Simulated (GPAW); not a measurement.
Entries from a set of simulations; values are calculated unless marked as measured.

**Settings that the conductance of disilanedithiol between two Pt chains needs**

The cell holds 22 atoms: 14 Pt, 2 S, 4 H and 2 Si. Cell: a = 12.450 Å, b = 10.643 Å, c = 40.355 Å, α = 90.0°, β = 90.0°, γ = 90.0°. Regions: left lead, 7 atoms (7 Pt); channel, 8 atoms (2 S, 4 H and 2 Si); right lead, 7 atoms (7 Pt). Vacuum lies along a and b. The structure is stacked along c, and the current runs across the ab planes.

* method: GPAW LCAO, PAW setups; Landauer transmission from Green's functions with principal layers (ASE), zero bias (and 1 further level or step)
* program: GPAW 26.7.0
* settings of one run: szp(dzp) basis, LDA, grid spacing 0.2 Å, smearing width 0.1 eV, energies (-2, 2, 0.05) eV, broadening 0.0001 eV, 1×1×2 SCF mesh, 10 k-points along the leads, period 12 Å, temperature 77 K, bias (0.1, 0.2, 0.5, 1, 1.5, 2) V
* cost: 18 runs, 43 min in all on 2 threads of Intel Xeon 6975P-C (Granite Rapids), shared host (the runs of this entry)
* notes: The geometry was built from estimated bond lengths and not relaxed, so the numbers describe this model structure. The run had no spin polarisation, so a magnetic state, which chains and small molecules with open shells often have, wasn’t tested. Spin-orbit coupling is left out, which matters for the heavy atoms here. Semilocal functionals put molecular levels too near the Fermi level, so such conductances usually come out too high, and chain electrodes have a sharper density of states than real ones. The currents use the zero-bias T(E) throughout, which holds only while the bias is small against the distance to the nearest feature.
* conductance at the base settings: 0.456 G₀
* range over the periods in a principal layer (3 to 6): 0.456 to 0.456 G₀
* range over the width of the vacuum box (6.6 to 14.6 Å): 0.453 to 0.458 G₀
* range over the density threshold (1.0e-6 to 0.1): 0.358 to 0.456 G₀
* range over the grid spacing (0.14 to 0.3 Å): 0.456 to 0.456 G₀

At the base settings the conductance, averaged at 77 K, is 0.456 G₀. In the periods in a principal layer, no value tried moves the conductance by 3 %.

[Hosts, paths, dates, database ids (printed as entryN), source tags and the programs' standing remarks are cut or masked in the printed files.]
